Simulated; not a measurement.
# What other settings do to the phonons of Tl2S (model cell, started as antifluorite), part 2 of 2

Which inputs matter for the phonons of Tl2S (model cell, started as antifluorite), and which break the run?

DFT LDA, scalar-relativistic, plane waves, PAW.

So far, highest frequency on the path or at a solved wavevector (cm⁻¹): step 2 (response at finite wavevector) 167.

The structure was built from a prototype and need not be the compound's stable phase.

## 4. Test: a typed displacement of 0.03 Å

The change under test: a typed displacement of 0.03 Å. A short step drowns in force noise and a long one picks up anharmonic terms. Against the base run the input also has finite displacements, to which this key belongs, in place of linear response, in a 2×2×2 supercell.

Input file input.yaml:

```yaml
crystal:
  lattice:
    - [0.0, 3.5145152509, 3.5145152509]
    - [3.5145152509, 0.0, 3.5145152509]
    - [3.5145152509, 3.5145152509, 0.0]
  atoms:
    - { symbol: S, position: [0.0, 0.0, 0.0] }
    - { symbol: Tl, position: [0.25, 0.25, 0.25] }
    - { symbol: Tl, position: [0.75, 0.75, 0.75] }
kpoints:
  mp_grid: { grid: [8, 8, 8] }
hamiltonian:
  xc: lda
scf:
  occupations: { method: gaussian, width: 0.01 }
output:
  eigenvalues: true
phonons:
  method: fd
  supercell: [2, 2, 2]
  temperatures: { t_max: 1000, t_step: 50 }
  qpath:
    path:
      - [[0.0, 0.0, 0.0], [0.5, 0.0, 0.5], [0.625, 0.25, 0.625]]
      - [[0.375, 0.375, 0.75], [0.0, 0.0, 0.0], [0.5, 0.5, 0.5], [0.5, 0.25, 0.75], [0.5, 0.0, 0.5]]
    npoints: 10
  amplitude: 0.03
```

Started as:

```bash
$ dft run input.yaml --threads 4 --pin off --max-ram 7168MiB --backend cpu --events-out ev --progress --plain --runs-dir out
```

Numbers of over 12 decimals in the logs are rounded to 6 here.

The program printed:

```text
[...]
Crystal: 24 atoms, lattice volume = 694.570 Å³
Basis set: ecut = 420 eV, 13539 PW (Γ)
Bands: 148, of which v1, the nominal top of the filled ones, is band 128 counted from 1 (127 counted from 0)
Symmetry: 384 space group operations
k-points: 8 of 64
[...]
SCF iter   1: F=—  HF=-185305.190831 eV  |F-HF|=—  |Δ(HF+E_count)|=         —  Δρ=5.18e-7  dr2=7.46e-10  ethr=3.91e-12  ⟨swp⟩=3.0  Hψ=3036  notcnv=0
[...]
SCF iter   2: F=-185305.190831 eV  HF=-185305.190831 eV  |F-HF|=3.20e-10  |Δ(HF+E_count)|=  1.16e-10  Δρ=2.74e-7  dr2=1.96e-10  ethr=1.00e-12  ⟨swp⟩=3.2  Hψ=3270  notcnv=0
SCF 1 converged in 2 iterations: F = -185305.190831 eV  dr2 = 1.96e-10
[...]
Crystal: 3 atoms, lattice volume = 86.821 Å³
Basis set: ecut = 420 eV, 1687 PW (Γ), exchange–correlation on 72×72×72 points (8 copies of the dense FFT grid, shifted against one another)
Bands: 20, of which v1, the nominal top of the filled ones, is band 16 counted from 1 (15 counted from 0)
Symmetry: 48 space group operations
k-points: 29 of 512
[...]
SCF iter   2: F=-23163.148856 eV  HF=-23163.148856 eV  |F-HF|=3.86e-10  |Δ(HF+E_count)|=   6.78e-9  Δρ=4.73e-7  dr2=4.75e-10  ethr=1.00e-12  ⟨swp⟩=5.0  Hψ=2184  notcnv=0
SCF 2 converged in 2 iterations: F = -23163.148856 eV  dr2 = 4.75e-10
[...]
k-points: 59 of 512 (irreducible under 8 space group operations, time reversal used)
[...]
SCF iter   3: F=-23163.148856 eV  HF=-23163.148856 eV  |F-HF|=2.18e-11  |Δ(HF+E_count)|=  8.73e-11  Δρ=1.94e-7  dr2=2.20e-11  ethr=1.00e-12  ⟨swp⟩=3.2  Hψ=4271  notcnv=0
SCF 3 converged in 3 iterations: F = -23163.148856 eV  dr2 = 2.20e-11
[...]
k-points: 349 of 4096 (irreducible under 8 space group operations, time reversal used)
[...]
SCF iter   3: F=-23163.148856 eV  HF=-23163.148856 eV  |F-HF|=7.28e-12  |Δ(HF+E_count)|=  3.64e-12  Δρ=2.06e-7  dr2=2.28e-11  ethr=1.00e-12  ⟨swp⟩=1.0  Hψ=2596  notcnv=0
SCF 4 converged in 3 iterations: F = -23163.148856 eV  dr2 = 2.28e-11
[...]
Bands: 17, of which v1, the nominal top of the filled ones, is band 16 counted from 1 (15 counted from 0)
k-points: 280 of 2744 (irreducible under 12 space group operations)
[...]
Eigensolver: Dense (280 Hₖ)
SCF iter   1: F=—  HF=-23163.146957 eV  |F-HF|=—  |Δ(HF+E_count)|=         —  Δρ=3.11e-4  dr2=2.21e-4  ethr=1.00e-1
[...]
SCF iter   4: F=-23163.146907 eV  HF=-23163.146907 eV  |F-HF|=1.58e-8  |Δ(HF+E_count)|=   2.70e-7  Δρ=6.98e-6  dr2=5.66e-8  ethr=9.19e-9
SCF 1 converged in 4 iterations: F = -23163.146907 eV  dr2 = 5.66e-8
[...]
Symmetry: 8 space group operations
k-points: 13 of 64 (time reversal used)
[...]
SCF iter  10: F=-185305.190163 eV  HF=-185305.190163 eV  |F-HF|=5.82e-11  |Δ(HF+E_count)|=    0.00e0  Δρ=1.73e-8  dr2=4.10e-12  ethr=1.00e-12  ⟨swp⟩=4.0  Hψ=5490  notcnv=0
SCF 2 converged in 10 iterations: F = -185305.190163 eV  dr2 = 4.10e-12
Symmetry: 2 space group operations
k-points: 24 of 64 (time reversal used)
[...]
SCF iter   8: F=-185305.189756 eV  HF=-185305.189756 eV  |F-HF|=2.91e-11  |Δ(HF+E_count)|=  1.75e-10  Δρ=6.79e-8  dr2=7.34e-11  ethr=1.00e-12  ⟨swp⟩=4.0  Hψ=10752  notcnv=0
SCF 3 converged in 8 iterations: F = -185305.189756 eV  dr2 = 7.34e-11
[...]
SCF converged after 2 iterations
Free energy (F): -185305.190831 eV
[...]
Internal energy: -185305.190831 eV  (E = F + TS)
E sigma→0 (E₀):  -185305.190831 eV
Fermi energy:    7.514178 eV
[...]
--- Band table (eV; the first three rows and the last of 8) ---
  k-point 0: bands = [... 124 lower, 7.4742, 7.4742, 7.4742, 7.4742, 7.9034, 7.9034, 7.9034, 8.4456, ... 16 higher]
  k-point 1: bands = [... 124 lower, 7.0502, 7.0502, 7.0502, 7.0511, 7.9001, 7.9001, 7.9001, 8.6517, ... 16 higher]
  k-point 2: bands = [... 124 lower, 6.8161, 6.8161, 6.8161, 6.8161, 8.5313, 8.5313, 8.5313, 8.5313, ... 16 higher]
  k-point 7: bands = [... 124 lower, 6.4995, 6.4995, 6.4995, 6.4995, 8.9954, 8.9954, 8.9954, 8.9954, ... 16 higher]
--- Phonons: 2 displaced members + reference (amplitude 0.03 Å, Σ member SCF iterations 18) ---
  symmetry images taken by strict's conditions (phonons.symmetry_images: auto; settled by a core's charge or kinetic-energy density on sites where symmetry forbids the force that would show it, while other sites can bear one)
  ASR residual: 6.742e-4 → 0.000e0 eV/Å²; symmetrization residual: 1.781e-4 eV/Å²
  largest component of a force at the reference: 3.1e-17 eV/Å
  ASR residual per site (eV/Å²): 6.74e-4 2.94e-4 2.94e-4
  Γ frequencies (cm⁻¹): 0.00 0.00 0.00 65.51 65.51 65.51 141.02 141.02 141.02
[...]
ε∞ (high-frequency dielectric tensor):
       55.575624    -0.000000     0.000000
       -0.000000    55.575624    -0.000000
        0.000000    -0.000000    55.575624
[...]
Born effective charges Z* (e; rows j = field, columns β = displacement):
    site 0:
        -3.74366   -0.00000   -0.00000
         0.00000   -3.74366    0.00000
         0.00000    0.00000   -3.74366
    site 1:
         1.87183    0.00000    0.00000
        -0.00000    1.87183   -0.00000
        -0.00000   -0.00000    1.87183
    site 2:
         1.87183    0.00000    0.00000
        -0.00000    1.87183   -0.00000
        -0.00000   -0.00000    1.87183
  Z* charge neutrality: 4.384e-2 e pre-enforcement
[...]
optical modes at Γ without the LO–TO term, one row a degenerate level:
      ω (cm⁻¹)  modes    IR ((D/Å)²/amu)
         65.51      3             0.0000
        141.02      3            32.6292
  optical modes at Γ + LO–TO along q̂ = [1.0000, 0.0000, 0.0000]:
      ω (cm⁻¹)  modes    IR ((D/Å)²/amu)
         65.51      3             0.0000
        141.02      2            21.7528
        157.14      1            10.8764
  optical modes at Γ + LO–TO along q̂ = [0.0000, 1.0000, 0.0000]:
      ω (cm⁻¹)  modes    IR ((D/Å)²/amu)
         65.51      3             0.0000
        141.02      2            21.7528
        157.14      1            10.8764
  optical modes at Γ + LO–TO along q̂ = [0.0000, 0.0000, 1.0000]:
      ω (cm⁻¹)  modes    IR ((D/Å)²/amu)
         65.51      3             0.0000
        141.02      2            21.7528
        157.14      1            10.8764
[...]
```

Run time: 5.8 min. Hardware: 4 threads of AMD EPYC 7R43, shared host; peak memory 3.4 GiB.

This step gave:

- atoms in the supercell: 24
- sum-rule residual before enforcement: 6.74e-4 eV/Å²
- lowest frequency on the path: -63.73 cm⁻¹
- lowest optical zone-centre mode: 65.51 cm⁻¹

Without the LO-TO term. Patterns of degenerate modes are one choice out of their space. The modes at Γ (shares of kinetic energy by element, %):

| mode | frequency (cm⁻¹) | symmetry | S % | Tl % |
| --- | --- | --- | --- | --- |
| 1 | 0.0 | acoustic | 7 | 93 |
| 2 | 0.0 | acoustic | 7 | 93 |
| 3 | 0.0 | acoustic | 7 | 93 |
| 4 | 65.5 | T2g | 0 | 100 |
| 5 | 65.5 | T2g | 0 | 100 |
| 6 | 65.5 | T2g | 0 | 100 |
| 7 | 141.0 | T1u | 93 | 7 |
| 8 | 141.0 | T1u | 93 | 7 |
| 9 | 141.0 | T1u | 93 | 7 |

With finite displacements and a typed displacement of 0.03 Å in place of linear response, the modes at Γ move by up to 0.1 cm⁻¹.

## 5. Test: a typed displacement of 0.3 Å

The change under test: a typed displacement of 0.3 Å. A short step drowns in force noise and a long one picks up anharmonic terms. Against the base run the input also has finite displacements, to which this key belongs, in place of linear response, in the unit cell and a cap on SCF iterations.

input.yaml, the sections that differ from step 4:

```yaml
scf:
  occupations: { method: gaussian, width: 0.01 }
  max_iter: 60
phonons:
  method: fd
  supercell: [1, 1, 1]
  amplitude: 0.3
# crystal, kpoints, hamiltonian, output: as in step 4
```

The program printed:

```text
[...]
Crystal: 3 atoms, lattice volume = 86.821 Å³
Basis set: ecut = 420 eV, 1687 PW (Γ)
Bands: 20, of which v1, the nominal top of the filled ones, is band 16 counted from 1 (15 counted from 0)
Symmetry: 48 space group operations
k-points: 29 of 512
[...]
SCF iter   1: F=—  HF=-23163.174532 eV  |F-HF|=—  |Δ(HF+E_count)|=         —  Δρ=7.33e-3  dr2=8.65e-2  ethr=1.77e-3  ⟨swp⟩=5.8  Hψ=2724  notcnv=0
[...]
SCF iter   7: F=-23163.148854 eV  HF=-23163.148854 eV  |F-HF|=1.82e-11  |Δ(HF+E_count)|=   1.05e-9  Δρ=6.63e-7  dr2=1.53e-10  ethr=3.13e-12  ⟨swp⟩=4.8  Hψ=2136  notcnv=0
SCF 1 converged in 7 iterations: F = -23163.148854 eV  dr2 = 1.53e-10
[...]
WARN: the harmonic batch is taken at displacements of 0.0046875 Å and a dr2 threshold of 2.2e-10 eV from here on, in place of the typed 0.3 Å and 1.0e-9 eV, a step that its levels, its solves or its constants may not bear out (scf.occupations.method, Limitations)
SCF iter   1: F=—  HF=-23163.174532 eV  |F-HF|=—  |Δ(HF+E_count)|=         —  Δρ=7.33e-3  dr2=8.65e-2  ethr=1.77e-3  ⟨swp⟩=5.8  Hψ=2724  notcnv=0
[...]
SCF iter   7: F=-23163.148854 eV  HF=-23163.148854 eV  |F-HF|=2.18e-11  |Δ(HF+E_count)|=   1.05e-9  Δρ=6.63e-7  dr2=1.53e-10  ethr=1.00e-12  ⟨swp⟩=5.0  Hψ=2286  notcnv=0
SCF 2 converged in 7 iterations: F = -23163.148854 eV  dr2 = 1.53e-10
Symmetry: 8 space group operations
k-points: 59 of 512 (time reversal used)
[...]
SCF iter   7: F=-23163.148830 eV  HF=-23163.148830 eV  |F-HF|=0.00e0  |Δ(HF+E_count)|=  4.73e-11  Δρ=6.35e-8  dr2=5.76e-12  ethr=1.00e-12  ⟨swp⟩=4.0  Hψ=4235  notcnv=0
SCF 3 converged in 7 iterations: F = -23163.148830 eV  dr2 = 5.76e-12
[...]
Symmetry: 6 space group operations
k-points: 65 of 512 (time reversal used)
[...]
SCF iter   7: F=-23163.148830 eV  HF=-23163.148830 eV  |F-HF|=3.64e-12  |Δ(HF+E_count)|=  1.82e-11  Δρ=7.72e-8  dr2=6.59e-12  ethr=1.00e-12  ⟨swp⟩=4.0  Hψ=3927  notcnv=0
SCF 4 converged in 7 iterations: F = -23163.148830 eV  dr2 = 6.59e-12
[...]
SCF iter   7: F=-23163.148830 eV  HF=-23163.148830 eV  |F-HF|=1.09e-11  |Δ(HF+E_count)|=  2.18e-11  Δρ=7.65e-8  dr2=6.81e-12  ethr=1.00e-12  ⟨swp⟩=4.0  Hψ=3933  notcnv=0
SCF 5 converged in 7 iterations: F = -23163.148830 eV  dr2 = 6.81e-12
the harmonic batch is solved at displacements of 0.00234375 Å and a dr2 threshold of 5.5e-11 eV too, to whose constants those of 0.0046875 Å and 2.2e-10 eV are held (scf.occupations.method, Limitations)
SCF iter   1: F=—  HF=-23163.174532 eV  |F-HF|=—  |Δ(HF+E_count)|=         —  Δρ=7.33e-3  dr2=8.65e-2  ethr=1.77e-3  ⟨swp⟩=5.8  Hψ=2724  notcnv=0
[...]
SCF iter   8: F=-23163.148854 eV  HF=-23163.148854 eV  |F-HF|=3.64e-12  |Δ(HF+E_count)|=  1.46e-11  Δρ=4.51e-8  dr2=9.46e-13  ethr=1.00e-12  ⟨swp⟩=4.0  Hψ=2088  notcnv=0
SCF 6 converged in 8 iterations: F = -23163.148854 eV  dr2 = 9.46e-13
[...]
SCF iter   6: F=-23163.148848 eV  HF=-23163.148848 eV  |F-HF|=0.00e0  |Δ(HF+E_count)|=  8.00e-11  Δρ=1.95e-7  dr2=1.82e-11  ethr=1.00e-12  ⟨swp⟩=3.0  Hψ=4651  notcnv=0
SCF 7 converged in 6 iterations: F = -23163.148848 eV  dr2 = 1.82e-11
[...]
SCF iter   6: F=-23163.148848 eV  HF=-23163.148848 eV  |F-HF|=1.09e-11  |Δ(HF+E_count)|=  8.73e-11  Δρ=1.42e-7  dr2=7.98e-12  ethr=1.00e-12  ⟨swp⟩=3.0  Hψ=5104  notcnv=0
SCF 8 converged in 6 iterations: F = -23163.148848 eV  dr2 = 7.98e-12
[...]
SCF iter   6: F=-23163.148848 eV  HF=-23163.148848 eV  |F-HF|=3.64e-12  |Δ(HF+E_count)|=  7.28e-11  Δρ=1.42e-7  dr2=7.93e-12  ethr=1.00e-12  ⟨swp⟩=3.0  Hψ=5101  notcnv=0
SCF 9 converged in 6 iterations: F = -23163.148848 eV  dr2 = 7.93e-12
the harmonic batch is taken at displacements of 0.00234375 Å and a dr2 threshold of 5.5e-11 eV from here on, in place of 0.0046875 Å and 2.2e-10 eV, a step that its levels, its solves or its constants may not bear out (scf.occupations.method, Limitations); of what is allowed (1 % of a squared frequency or a pattern's product, and what the solves leave) the two part by 0.00
SCF converged after 8 iterations
Free energy (F): -23163.148854 eV
[...]
Internal energy: -23163.148854 eV  (E = F + TS)
E sigma→0 (E₀):  -23163.148854 eV
Fermi energy:    7.514179 eV
[...]
--- Band table (eV; the first three rows and the last of 29) ---
  k-point 0: bands = [... 12 lower, 4.8451, 5.3277, 5.3277, 5.3277, 8.4456, 8.4456, 8.4456, 13.1696]
  k-point 1: bands = [... 12 lower, 4.2617, 5.2317, 5.2317, 5.5048, 8.6517, 8.6517, 9.2235, 12.6149]
  k-point 2: bands = [... 12 lower, 3.1902, 5.0380, 5.0380, 6.2048, 9.0748, 9.0748, 10.2058, 12.2470]
  k-point 28: bands = [... 12 lower, 1.0841, 3.6286, 6.5231, 6.5231, 8.2640, 8.9758, 11.8788, 11.8788]
[...]
ASR residual: 3.626e-4 → 0.000e0 eV/Å²; symmetrization residual: 7.119e-5 eV/Å²
  largest component of a force at the reference: 3.2e-17 eV/Å
  ASR residual per site (eV/Å²): 3.63e-4 7.16e-6 7.16e-6
  Γ frequencies (cm⁻¹): 0.00 0.00 0.00 65.49 65.49 65.49 140.98 140.98 140.98
[...]
zero-point energy: 0.044422 eV/cell   skipped modes (ω ≤ 0): 3   left out of the sums: 9.88e-5 of the cell's modes: C_V's classical limit lies that fraction below 3 k_B per atom; for a crystal, a wire or a layer, F and S can be off by more, and a phonons.interpolated_qmesh denser along its periods is the remedy for the sampling
```

Run time: 32 s. Hardware: 4 threads; peak memory 0.45 GiB.

This step gave:

| Item | Value |
| --- | --- |
| sum-rule residual before enforcement | 3.63e-4 eV/Å² |
| lowest optical zone-centre mode | 65.49 cm⁻¹ |

Without the LO-TO term. Patterns of degenerate modes are one choice out of their space. Modes at Γ, with each element's share of the kinetic energy:

| mode | frequency (cm⁻¹) | symmetry | S % | Tl % |
| --- | --- | --- | --- | --- |
| 1 | 0.0 | acoustic | 7 | 93 |
| 2 | 0.0 | acoustic | 7 | 93 |
| 3 | 0.0 | acoustic | 7 | 93 |
| 4 | 65.5 | T2g | 0 | 100 |
| 5 | 65.5 | T2g | 0 | 100 |
| 6 | 65.5 | T2g | 0 | 100 |
| 7 | 141.0 | T1u | 93 | 7 |
| 8 | 141.0 | T1u | 93 | 7 |
| 9 | 141.0 | T1u | 93 | 7 |

With finite displacements and a typed displacement of 0.3 Å in place of linear response, the modes at Γ move by less than 0.1 cm⁻¹. The program judged the typed step too long and went on with 0.00234375 Å, as its log says.

## 6. Summary of results

| Property | Result |
| --- | --- |
| highest optical mode at the zone centre (no LO-TO term), base | 141 cm⁻¹ |
| lowest optical zone-centre mode, base | 65.5 cm⁻¹ |
| highest optical mode at the zone centre (no LO-TO term), listed wavevectors | 141 cm⁻¹ |
| lowest optical zone-centre mode, listed wavevectors | 65.5 cm⁻¹ |
| highest optical mode at the zone centre (no LO-TO term), a typed displacement of 0.03 Å | 141 cm⁻¹ |
| lowest optical zone-centre mode, a typed displacement of 0.03 Å | 65.5 cm⁻¹ |
| highest optical mode at the zone centre (no LO-TO term), a typed displacement of 0.3 Å | 141 cm⁻¹ |
| lowest optical zone-centre mode, a typed displacement of 0.3 Å | 65.5 cm⁻¹ |

Solved one by one, the lowest modes are 20.5 cm⁻¹ at q = (0.5, 0, 0), -63.8 cm⁻¹ at q = (0.5, 0.5, 0) and 11.7 cm⁻¹ at q = (0.25, 0, 0). With finite displacements and a typed displacement of 0.03 Å in place of linear response, the modes at Γ move by up to 0.1 cm⁻¹. With finite displacements and a typed displacement of 0.3 Å in place of linear response, the modes at Γ move by less than 0.1 cm⁻¹. The program judged the typed step too long and went on with 0.00234375 Å, as its log says. The base run itself has imaginary modes: it ran to its end, but the structure is not a minimum. The program warns that the interpolation holds no quadrupole term, so branches close to Γ can be off in this crystal. In at least one run the field response is not settled by the k meshes in reach, so its dielectric tensor, Born charges and longitudinal modes are rough. The program warns that the k mesh may not settle the response. Spin-orbit coupling is left out, which can matter for the heavy elements here. The starting cell was built on a prototype and not taken from a measurement, so the phase need not exist. These are harmonic frequencies at zero temperature: anharmonic shifts, linewidths and thermal expansion are left out.

[Logs are printed without paths, hosts, clocks, repeated set-up lines and the standing remarks that a program may print on its own settings, such as how far it seeks lower states.]

[Hosts, paths, dates, database ids (printed as entryN), source tags and the programs' standing remarks are cut or masked in the printed files.]
